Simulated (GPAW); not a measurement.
## Work function of 1T-SnS2 monolayer at several levels

Aim: the work function of both faces of 1T-SnS2 monolayer, and its spread over functionals and bases. Where a layer proves gapped, the work function hangs on where the smearing puts the Fermi level, and the band edges take its place.

Calculated with GPAW 26.7.0; GPAW, PAW setups; layer in a repeated cell with vacuum, relaxation of atoms and in-plane cell, in the first sound run; inputs show where later runs differ.

## 1. The structure

The cell holds 3 atoms: 2 S and 1 Sn. Cell: a = 3.700 Å, b = 3.700 Å, c = 17.815 Å, α = 90.0°, β = 90.0°, γ = 120.0°. Vacuum lies along c.

As a file:

```cif
data_structure
_symmetry_space_group_name_H-M 'P 1'
_symmetry_Int_Tables_number 1
_cell_length_a 3.7000
_cell_length_b 3.7000
_cell_length_c 17.8152
_cell_angle_alpha 90.000
_cell_angle_beta 90.000
_cell_angle_gamma 120.000
_cell_volume 211.22
loop_
_atom_site_label
_atom_site_type_symbol
_atom_site_fract_x
_atom_site_fract_y
_atom_site_fract_z
_atom_site_occupancy
S1 S 0.66667 0.33333 0.44905 1
Sn2 Sn 0.00000 0.00000 0.50000 1
S3 S 0.33333 0.66667 0.55094 1
```

## 2. Relaxing the atoms

The atoms are relaxed first, since the surface dipole, and with it the work function, follows the positions of the outer layers.

File run.py:

```python
import json
import numpy as np
from ase import Atoms
from ase.filters import FrechetCellFilter
from ase.optimize import BFGS
from gpaw import GPAW, PW

slab = Atoms(
    ['S', 'Sn', 'S'],
    positions=[
        [1.85000, 1.06810, 8.00000],
        [0.00000, 0.00000, 8.90758],
        [-0.00000, 2.13620, 9.81517]],
    cell=[[3.7, 0.0, 0.0], [-1.85, 3.20429, 0.0], [0.0, 0.0, 17.8152]],
    pbc=[True, True, True])

slab.calc = GPAW(mode=PW(600), xc='PBE', kpts={'size': (9, 9, 1), 'gamma': True},
                 occupations={'name': 'fermi-dirac', 'width': 0.05}, nbands='200%',
                 convergence={'density': 1e-05}, maxiter=200,
                 symmetry={'tolerance': 1e-3}, txt='slab.txt')
result = {}
# The in-plane cell is free; stress needs a cell that repeats along all three vectors
path = []
opt = BFGS(FrechetCellFilter(slab, mask=[1, 1, 0, 0, 0, 1]), maxstep=0.2)
opt.attach(lambda: path.append((slab.get_potential_energy(), slab.positions.tolist(), slab.get_forces().tolist())))
result['relaxed'] = bool(opt.run(fmax=0.02, steps=45))
result['path'] = path
result['cell'] = slab.cell.tolist()
print('in-plane lattice', slab.cell.cellpar().round(4)[[0, 1, 5]])
energy = slab.get_potential_energy()
fermi = slab.calc.get_fermi_level()
v = slab.calc.get_electrostatic_potential().mean((0, 1)) - fermi
n = slab.calc.get_pseudo_density().mean((0, 1))
L = slab.cell[2, 2]
z = np.arange(len(v)) * L / len(v)
low, high = slab.positions[:, 2].min(), slab.positions[:, 2].max()
below, above = np.interp([low - 5.8, high + 5.8], z, v)
slopes = [np.interp(x, z, np.gradient(v, z)) for x in (low - 5.8, high + 5.8)]
eps = np.array([[slab.calc.get_eigenvalues(k, s) for k in range(len(slab.calc.get_ibz_k_points()))]
                for s in range(slab.calc.get_number_of_spins())]) - fermi
top, bottom = eps[eps < 0].max(), eps[eps > 0].min()
dipole = slab.get_dipole_moment()[2]
print(f'energy {energy:.4f} eV, Fermi level {fermi:.4f} eV, dipole {dipole:.5f} e A')
print(f'potential 5.8 A off the faces, from the Fermi level: lower {below:.4f} eV, upper {above:.4f} eV')
print(f'slope of the potential there: lower {slopes[0]:.5f}, upper {slopes[1]:.5f} eV/A')
print(f'nearest levels on the mesh: {top:.4f} and {bottom:.4f} eV')
print('magnetic moment', round(slab.get_magnetic_moment(), 3))
result.update(energy=energy, fermi=fermi, dipole=dipole, below=below, above=above, slopes=slopes, edges=[top, bottom],
              z=z.tolist(), v=v.tolist(), n=n.tolist(), positions=slab.positions.tolist(),
              forces=slab.get_forces(apply_constraint=False).tolist(), moments=slab.get_magnetic_moments().tolist())
json.dump(result, open('result.json', 'w'))
```

Started as:

```bash
OMP_NUM_THREADS=1 OPENBLAS_NUM_THREADS=1 python run.py
```

Log:

```text
Step          Energy          fmax
BFGS:    0       -9.834187        6.318934
BFGS:    1      -11.568610        3.991327
BFGS:    2      -12.697415        1.819192
BFGS:    3      -12.902780        1.030487
BFGS:    4      -12.984520        1.038503
BFGS:    5      -13.068423        1.271000
BFGS:    6      -13.188915        1.284090
BFGS:    7      -13.304914        0.925837
BFGS:    8      -13.408449        0.331562
BFGS:    9      -13.419503        0.033237
BFGS:   10      -13.419699        0.001497
in-plane lattice [  3.6961   3.6961 120.    ]
energy -13.4197 eV, Fermi level -2.3491 eV, dipole -0.00028 e A
potential 5.8 A off the faces, from the Fermi level: lower 5.9891 eV, upper 5.9900 eV
slope of the potential there: lower -0.00029, upper -0.00027 eV/A
nearest levels on the mesh: -0.8409 and 0.8118 eV
magnetic moment 0.0
```

Elapsed: 6.6 min, on 1 thread of Arm Neoverse V2, shared host; peak memory 0.36 GiB.

This step gave:

```yaml
dipole_along_the_normal: -2.78e-4 e·Å
levels_nearest_the_fermi_level_on_the_mesh: -0.8409, 0.8118 eV from the Fermi level
```

Table of electrostatic potential energy of an electron (without an applied field's), less the Fermi level, planar mean by z:

| z (Å) | electrostatic potential energy of an electron (without an applied field's), less the Fermi level, planar mean (eV) |
| --- | --- |
| 0 | 5.99 |
| 1 | 5.99 |
| 2 | 5.99 |
| 3 | 5.99 |
| 4 | 5.99 |
| 5 | 5.97 |
| 6 | 5.54 |
| 7 | -3.31 |
| 8 | -5.09 |
| 9 | -15.6 |
| 10 | -7.16 |
| 11 | 0.423 |
| 12 | 5.74 |
| 13 | 5.98 |
| 14 | 5.99 |
| 15 | 5.99 |
| 16 | 5.99 |
| 17 | 5.99 |

The pseudo valence density, planar mean by z:

z (Å), pseudo valence density, planar mean (e/Å³) and a bar from the least value:
```
     0.00       0.00 
     0.51       0.00 
     1.02       0.00 
     1.36       0.00 
     1.87       0.00 
     2.38       0.00 
     2.88       0.00 
     3.39       0.00 
     3.73       0.00 
     4.24       0.00 
     4.75       0.00 
     5.26       0.00 
     5.77       0.01 
     6.28       0.06 #
     6.62       0.15 ####
     7.13       0.32 ########
     7.64       0.36 #########
     8.14       0.39 ##########
     8.65       0.91 #######################
     8.99       1.19 ##############################
     9.50       0.44 ###########
    10.01       0.39 ##########
    10.52       0.30 ########
    11.03       0.22 #####
    11.37       0.09 ##
    11.88       0.02 #
    12.39       0.00 
    12.89       0.00 
    13.40       0.00 
    13.91       0.00 
    14.25       0.00 
    14.76       0.00 
    15.27       0.00 
    15.78       0.00 
    16.29       0.00 
    16.63       0.00 
    17.14       0.00 
    17.65       0.00
```

The relaxation lowered the energy of the cell by 3.59 eV (energies extrapolated to zero smearing; the optimiser's log prints free energies). The largest force left on a free atom is 0.0015 eV/Å.

## 3. The slab's potential

The work function is the vacuum plateau of the electrostatic potential less the Fermi level; a dipole layer lets the two faces have plateaus of their own.

This step: GPAW, PAW setups; slab in vacuum (GPAW 26.7.0).

The cell differs from the one that the last finished run ended in (c 17.815 → 18.955 Å).

Changes to run.py since step 2:

```diff
@@ -3,4 +3,2 @@
 from ase import Atoms
-from ase.filters import FrechetCellFilter
-from ase.optimize import BFGS
 from gpaw import GPAW, PW
@@ -10,21 +8,14 @@
     positions=[
-        [1.85000, 1.06810, 8.00000],
-        [0.00000, 0.00000, 8.90758],
-        [-0.00000, 2.13620, 9.81517]],
-    cell=[[3.7, 0.0, 0.0], [-1.85, 3.20429, 0.0], [0.0, 0.0, 17.8152]],
-    pbc=[True, True, True])
+        [1.84803, 1.06696, 8.00000],
+        [0.00000, 0.00000, 9.47746],
+        [0.00000, 2.13393, 10.95492]],
+    cell=[[3.69607, 0.0, 0.0], [-1.84803, 3.20088, 0.0], [0.0, 0.0, 18.9549]],
+    pbc=[True, True, False])
 
-slab.calc = GPAW(mode=PW(600), xc='PBE', kpts={'size': (9, 9, 1), 'gamma': True},
+slab.calc = GPAW(mode=PW(400), xc='PBE', kpts={'size': (9, 9, 1), 'gamma': True},
                  occupations={'name': 'fermi-dirac', 'width': 0.05}, nbands='200%',
                  convergence={'density': 1e-05}, maxiter=200,
+                 poissonsolver={'dipolelayer': 'xy'},
                  symmetry={'tolerance': 1e-3}, txt='slab.txt')
 result = {}
-# The in-plane cell is free; stress needs a cell that repeats along all three vectors
-path = []
-opt = BFGS(FrechetCellFilter(slab, mask=[1, 1, 0, 0, 0, 1]), maxstep=0.2)
-opt.attach(lambda: path.append((slab.get_potential_energy(), slab.positions.tolist(), slab.get_forces().tolist())))
-result['relaxed'] = bool(opt.run(fmax=0.02, steps=45))
-result['path'] = path
-result['cell'] = slab.cell.tolist()
-print('in-plane lattice', slab.cell.cellpar().round(4)[[0, 1, 5]])
 energy = slab.get_potential_energy()
```

Log:

```text
energy -13.2674 eV, Fermi level -2.5704 eV, dipole 0.00035 e A
potential 5.8 A off the faces, from the Fermi level: lower 5.9945 eV, upper 5.9915 eV
slope of the potential there: lower -0.00009, upper 0.00009 eV/A
nearest levels on the mesh: -0.8391 and 0.8101 eV
magnetic moment 0.0
```

Wall time 20 s (1 thread); peak memory 0.19 GiB.

Numbers from this step:

* dipole along the normal: 3.54e-4 e·Å
* levels nearest the Fermi level on the mesh: -0.8391, 0.8101 eV from the Fermi level
* upper work function: 5.991 eV
* lower work function: 5.994 eV
* upper ionisation energy: 6.831 eV

Table of electrostatic potential energy of an electron (without an applied field's), less the Fermi level, planar mean by z:

| z (Å) | electrostatic potential energy of an electron (without an applied field's), less the Fermi level, planar mean (eV) |
| --- | --- |
| 0.0 | 5.99 |
| 0.5 | 5.99 |
| 1.0 | 5.99 |
| 1.5 | 5.99 |
| 2.0 | 5.99 |
| 2.5 | 5.99 |
| 3.0 | 5.99 |
| 3.5 | 5.99 |
| 4.0 | 5.99 |
| 4.5 | 5.99 |
| 5.0 | 5.99 |
| 5.5 | 5.98 |
| 6.0 | 5.92 |
| 6.5 | 5.63 |
| 7.0 | 4.25 |
| 7.5 | -1.72 |
| 8.0 | -13.0 |
| 8.5 | -5.64 |
| 9.0 | -8.68 |
| 9.5 | -15.9 |
| 10.0 | -7.80 |
| 10.5 | -6.16 |
| 11.0 | -12.5 |
| 11.5 | -0.809 |
| 12.0 | 4.49 |
| 12.5 | 5.67 |
| 13.0 | 5.92 |
| 13.5 | 5.98 |
| 14.0 | 5.99 |
| 14.5 | 5.99 |
| 15.0 | 5.99 |
| 15.5 | 5.99 |
| 16.0 | 5.99 |
| 16.5 | 5.99 |
| 17.0 | 5.99 |
| 17.5 | 5.99 |
| 18.0 | 5.99 |
| 18.5 | 5.99 |

Pseudo valence density, planar mean against z:

| z (Å) | pseudo valence density, planar mean (e/Å³) |
| --- | --- |
| 0.00 | 0 |
| 0.42 | 0 |
| 1.05 | 0 |
| 1.47 | 0 |
| 2.11 | 0 |
| 2.53 | 0 |
| 2.95 | 0 |
| 3.58 | 2.4e-6 |
| 4.00 | 8.4e-6 |
| 4.63 | 5.9e-5 |
| 5.05 | 2.2e-4 |
| 5.48 | 7.9e-4 |
| 6.11 | 0.00569 |
| 6.53 | 0.0215 |
| 7.16 | 0.139 |
| 7.58 | 0.299 |
| 8.00 | 0.303 |
| 8.64 | 0.386 |
| 9.06 | 0.605 |
| 9.69 | 0.994 |
| 10.11 | 0.418 |
| 10.74 | 0.366 |
| 11.16 | 0.313 |
| 11.58 | 0.223 |
| 12.22 | 0.0414 |
| 12.64 | 0.0110 |
| 13.27 | 0.00152 |
| 13.69 | 4.1e-4 |
| 14.11 | 1.1e-4 |
| 14.74 | 1.7e-5 |
| 15.16 | 4.7e-6 |
| 15.80 | 0 |
| 16.22 | 0 |
| 16.64 | 0 |
| 17.27 | 0 |
| 17.69 | 0 |
| 18.32 | 0 |
| 18.74 | 0 |

The layer is gapped, so the Fermi level lies somewhere inside the gap, set by smearing and numerics, and these work functions are no property of the material; the band edges below the vacuum level are. The potential is flat to 9.0e-5 eV/Å where it is read, so the vacuum is wide enough.

## 4. Self-consistent run: xc = "vdW-DF2"

The same geometry under vdW-DF2, to see how far the functional moves the levels against the vacuum (the van der Waals functionals take revPBE setups).

Changes to run.py since step 3:

```diff
@@ -14,3 +14,3 @@
 
-slab.calc = GPAW(mode=PW(400), xc='PBE', kpts={'size': (9, 9, 1), 'gamma': True},
+slab.calc = GPAW(mode=PW(400), xc='vdW-DF2', kpts={'size': (9, 9, 1), 'gamma': True},
                  occupations={'name': 'fermi-dirac', 'width': 0.05}, nbands='200%',
```

Log:

```text
energy -166.9396 eV, Fermi level -2.8675 eV, dipole 0.00035 e A
potential 5.8 A off the faces, from the Fermi level: lower 6.3922 eV, upper 6.3892 eV
slope of the potential there: lower -0.00010, upper 0.00010 eV/A
nearest levels on the mesh: -0.8118 and 0.7835 eV
magnetic moment 0.0
```

Wall time 26 s (1 thread); peak memory 0.34 GiB.

Numbers from this step:

```yaml
levels_nearest_the_fermi_level_on_the_mesh: -0.8118, 0.7835 eV from the Fermi level
upper_work_function: 6.389 eV
lower_work_function: 6.392 eV
upper_ionisation_energy: 7.201 eV
```

The electrostatic potential energy of an electron (without an applied field's), less the Fermi level, planar mean by z:

| z (Å) | electrostatic potential energy of an electron (without an applied field's), less the Fermi level, planar mean (eV) |
| --- | --- |
| 0.0 | 6.39 |
| 0.5 | 6.39 |
| 1.0 | 6.39 |
| 1.5 | 6.39 |
| 2.0 | 6.39 |
| 2.5 | 6.39 |
| 3.0 | 6.39 |
| 3.5 | 6.39 |
| 4.0 | 6.39 |
| 4.5 | 6.39 |
| 5.0 | 6.39 |
| 5.5 | 6.37 |
| 6.0 | 6.30 |
| 6.5 | 5.98 |
| 7.0 | 4.52 |
| 7.5 | -1.53 |
| 8.0 | -12.9 |
| 8.5 | -5.63 |
| 9.0 | -8.82 |
| 9.5 | -16.1 |
| 10.0 | -7.93 |
| 10.5 | -6.14 |
| 11.0 | -12.4 |
| 11.5 | -0.615 |
| 12.0 | 4.77 |
| 12.5 | 6.02 |
| 13.0 | 6.31 |
| 13.5 | 6.37 |
| 14.0 | 6.38 |
| 14.5 | 6.39 |
| 15.0 | 6.39 |
| 15.5 | 6.39 |
| 16.0 | 6.39 |
| 16.5 | 6.39 |
| 17.0 | 6.39 |
| 17.5 | 6.39 |
| 18.0 | 6.39 |
| 18.5 | 6.39 |

Pseudo valence density, planar mean against z:

| z (Å) | pseudo valence density, planar mean (e/Å³) |
| --- | --- |
| 4 | 1.1e-5 |
| 5 | 2.3e-4 |
| 6 | 0.00482 |
| 7 | 0.0925 |
| 8 | 0.303 |
| 9 | 0.553 |
| 10 | 0.513 |
| 11 | 0.305 |
| 12 | 0.0796 |
| 13 | 0.00418 |
| 14 | 2.1e-4 |
| 15 | 1.0e-5 |

Force by atom:

| atom | x (eV/Å) | y (eV/Å) | z (eV/Å) | size |
| --- | --- | --- | --- | --- |
| S1 | 0.000 | 0.000 | -0.635 | 0.635 |
| Sn2 | 0.000 | 0.000 | 0.000 | 0.000 |
| S3 | 0.000 | 0.000 | 0.635 | 0.635 |

The highest filled level lies 0.812 eV under the Fermi level, so the ionisation energy from the upper face is 6.389 + 0.812 = 7.201 eV, against 6.831 eV in the base run.

## 5. Self-consistent run: xc = "revPBE"

The same geometry under revPBE, to see how far the functional moves the levels against the vacuum.

Changes to run.py since step 4:

```diff
@@ -14,3 +14,3 @@
 
-slab.calc = GPAW(mode=PW(400), xc='vdW-DF2', kpts={'size': (9, 9, 1), 'gamma': True},
+slab.calc = GPAW(mode=PW(400), xc='revPBE', kpts={'size': (9, 9, 1), 'gamma': True},
                  occupations={'name': 'fermi-dirac', 'width': 0.05}, nbands='200%',
```

Log:

```text
energy -12.4800 eV, Fermi level -2.4724 eV, dipole 0.00035 e A
potential 5.8 A off the faces, from the Fermi level: lower 5.8919 eV, upper 5.8889 eV
slope of the potential there: lower -0.00009, upper 0.00009 eV/A
nearest levels on the mesh: -0.8715 and 0.8425 eV
magnetic moment 0.0
```

The job ended after 21 s (1 thread; peak memory 0.19 GiB).

Numbers from this step:

| Quantity | Value |
| --- | --- |
| levels nearest the Fermi level on the mesh | -0.8715, 0.8425 eV from the Fermi level |
| upper work function | 5.889 eV |
| lower work function | 5.892 eV |
| upper ionisation energy | 6.760 eV |

The highest filled level lies 0.872 eV under the Fermi level, so the ionisation energy from the upper face is 5.889 + 0.872 = 6.760 eV, against 6.831 eV in the base run.

## 6. Self-consistent run: xc = "RPBE"

The same geometry under RPBE, to see how far the functional moves the levels against the vacuum.

Changes to run.py since step 5:

```diff
@@ -14,3 +14,3 @@
 
-slab.calc = GPAW(mode=PW(400), xc='revPBE', kpts={'size': (9, 9, 1), 'gamma': True},
+slab.calc = GPAW(mode=PW(400), xc='RPBE', kpts={'size': (9, 9, 1), 'gamma': True},
                  occupations={'name': 'fermi-dirac', 'width': 0.05}, nbands='200%',
```

Log:

```text
energy -12.3767 eV, Fermi level -2.4639 eV, dipole 0.00035 e A
potential 5.8 A off the faces, from the Fermi level: lower 5.8921 eV, upper 5.8892 eV
slope of the potential there: lower -0.00009, upper 0.00009 eV/A
nearest levels on the mesh: -0.8819 and 0.8516 eV
magnetic moment 0.0
```

It took 20 s on 1 thread; peak memory 0.19 GiB.

This step gave:

```yaml
levels_nearest_the_fermi_level_on_the_mesh: -0.8819, 0.8516 eV from the Fermi level
upper_ionisation_energy: 6.771 eV
```

The highest filled level lies 0.882 eV under the Fermi level, so the ionisation energy from the upper face is 5.889 + 0.882 = 6.771 eV, against 6.831 eV in the base run.

## 7. OptPBE vdW: xc = "optPBE-vdW"

The same geometry under optPBE-vdW, to see how far the functional moves the levels against the vacuum (the van der Waals functionals take revPBE setups).

Changes to run.py since step 6:

```diff
@@ -14,3 +14,3 @@
 
-slab.calc = GPAW(mode=PW(400), xc='RPBE', kpts={'size': (9, 9, 1), 'gamma': True},
+slab.calc = GPAW(mode=PW(400), xc='optPBE-vdW', kpts={'size': (9, 9, 1), 'gamma': True},
                  occupations={'name': 'fermi-dirac', 'width': 0.05}, nbands='200%',
```

Log:

```text
energy -39.4291 eV, Fermi level -2.7346 eV, dipole 0.00035 e A
potential 5.8 A off the faces, from the Fermi level: lower 6.2131 eV, upper 6.2101 eV
slope of the potential there: lower -0.00009, upper 0.00009 eV/A
nearest levels on the mesh: -0.8435 and 0.8143 eV
magnetic moment 0.0
```

The job ended after 26 s (1 thread; peak memory 0.35 GiB).

This step gave:

- levels nearest the Fermi level on the mesh: -0.8435, 0.8143 eV from the Fermi level
- upper work function: 6.210 eV
- lower work function: 6.213 eV
- upper ionisation energy: 7.054 eV

The highest filled level lies 0.843 eV under the Fermi level, so the ionisation energy from the upper face is 6.210 + 0.843 = 7.054 eV, against 6.831 eV in the base run.

## 8. Self-consistent run: xc = "LDA"

The same geometry under LDA, to see how far the functional moves the levels against the vacuum.

Changes to run.py since step 7:

```diff
@@ -14,3 +14,3 @@
 
-slab.calc = GPAW(mode=PW(400), xc='optPBE-vdW', kpts={'size': (9, 9, 1), 'gamma': True},
+slab.calc = GPAW(mode=PW(400), xc='LDA', kpts={'size': (9, 9, 1), 'gamma': True},
                  occupations={'name': 'fermi-dirac', 'width': 0.05}, nbands='200%',
```

Log:

```text
energy -14.9811 eV, Fermi level -2.8329 eV, dipole 0.00035 e A
potential 5.8 A off the faces, from the Fermi level: lower 6.2464 eV, upper 6.2434 eV
slope of the potential there: lower -0.00009, upper 0.00009 eV/A
nearest levels on the mesh: -0.7483 and 0.7211 eV
magnetic moment 0.0
```

Run time: 19 s. Hardware: 1 thread; peak memory 0.19 GiB.

Numbers from this step:

| Property | Result |
| --- | --- |
| levels nearest the Fermi level on the mesh | -0.7483, 0.7211 eV from the Fermi level |
| upper work function | 6.243 eV |
| lower work function | 6.246 eV |
| upper ionisation energy | 6.992 eV |

The highest filled level lies 0.748 eV under the Fermi level, so the ionisation energy from the upper face is 6.243 + 0.748 = 6.992 eV, against 6.831 eV in the base run.

## 9. Real-space grid: mode = "fd"

A real-space grid is a second complete basis, so it checks the plane-wave result.

Changes to run.py since step 8:

```diff
@@ -3,3 +3,3 @@
 from ase import Atoms
-from gpaw import GPAW, PW
+from gpaw import GPAW
 
@@ -14,3 +14,3 @@
 
-slab.calc = GPAW(mode=PW(400), xc='LDA', kpts={'size': (9, 9, 1), 'gamma': True},
+slab.calc = GPAW(mode='fd', h=0.18, xc='PBE', kpts={'size': (9, 9, 1), 'gamma': True},
                  occupations={'name': 'fermi-dirac', 'width': 0.05}, nbands='200%',
```

Log:

```text
energy -13.3385 eV, Fermi level -5.9900 eV, dipole 0.00034 e A
potential 5.8 A off the faces, from the Fermi level: lower 5.9915 eV, upper 5.9885 eV
slope of the potential there: lower -0.00000, upper 0.00000 eV/A
nearest levels on the mesh: -0.8414 and 0.8123 eV
magnetic moment 0.0
```

It took 56 s on 1 thread; peak memory 0.38 GiB.

This step gave:

* dipole along the normal: 3.40e-4 e·Å
* levels nearest the Fermi level on the mesh: -0.8414, 0.8123 eV from the Fermi level
* upper work function: 5.989 eV
* lower work function: 5.991 eV
* upper ionisation energy: 6.830 eV

(Part 1 of 2 ends here.)

[Logs are printed without paths, hosts, clocks, repeated set-up lines and the standing remarks that a program may print on its own settings, such as how far it seeks lower states.]

[Hosts, paths, dates, database ids (printed as entryN), source tags and the programs' standing remarks are cut or masked in the printed files.]
